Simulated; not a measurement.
```json
{"subject": "Work function of Ta(111): what the settings cost and change", "lattice_ang": [[4.681, 0.0, 0.0], [2.3405, 4.0539, 0.0], [0.0, 0.0, 27.5551]], "atoms": [["Ta", 0.6667, 0.6667, 0.3266], ["Ta", 0.0, 0.0, 0.3613], ["Ta", 0.3333, 0.3333, 0.396], ["Ta", 0.6667, 0.6667, 0.4306], ["Ta", 0.0, 0.0, 0.4653], ["Ta", 0.3333, 0.3333, 0.5], ["Ta", 0.6667, 0.6667, 0.5347], ["Ta", 0.0, 0.0, 0.5694], ["Ta", 0.3333, 0.3333, 0.604], ["Ta", 0.6667, 0.6667, 0.6387], ["Ta", 0.0, 0.0, 0.6734]], "method": "plane-wave DFT, PBE, built-in PAW", "program": "unnamed code", "settings_of_one_run": "metal Ta, face 111, setting cutoff 200 eV", "cost": "13 runs, 27 min in all on 2 threads of Arm Neoverse N1, shared host (the runs of this entry)", "notes": "The program’s warnings: cutoff below recommended, vacuum density over bound and xc potential rough in thin density. Against the finest mesh, 15 points along a, the coarser ones are off by +0.10 (2), +0.05 (3) and -0.00 (7) eV. The ladder’s slabs use the tabulated experimental lattice constant (two decimals; a low-temperature value for the alkali metals). This open face is not relaxed here, and relaxation moves such faces by up to a few tenths of an eV.", "results": {"work_function_cutoff_420_ev": "3.500 eV", "work_function_cutoff_600_ev": "3.499 eV", "work_function_fermi_dirac_smearing_0p3_ev": "3.718 eV", "work_function_cold_smearing_0p1_ev": "3.430 eV"}}
```

[Logs are printed without paths, hosts, clocks, repeated set-up lines and the standing remarks that a program may print on its own settings, such as how far it seeks lower states.]

[Hosts, paths, dates, database ids (printed as entryN), source tags and the programs' standing remarks are cut or masked in the printed files.]

[Maps of the electrostatic potential energy from the program leave out the sawtooth potential of an applied field or a dipole correction, so their vacuum need not be flat; planar profiles and work functions include it.]
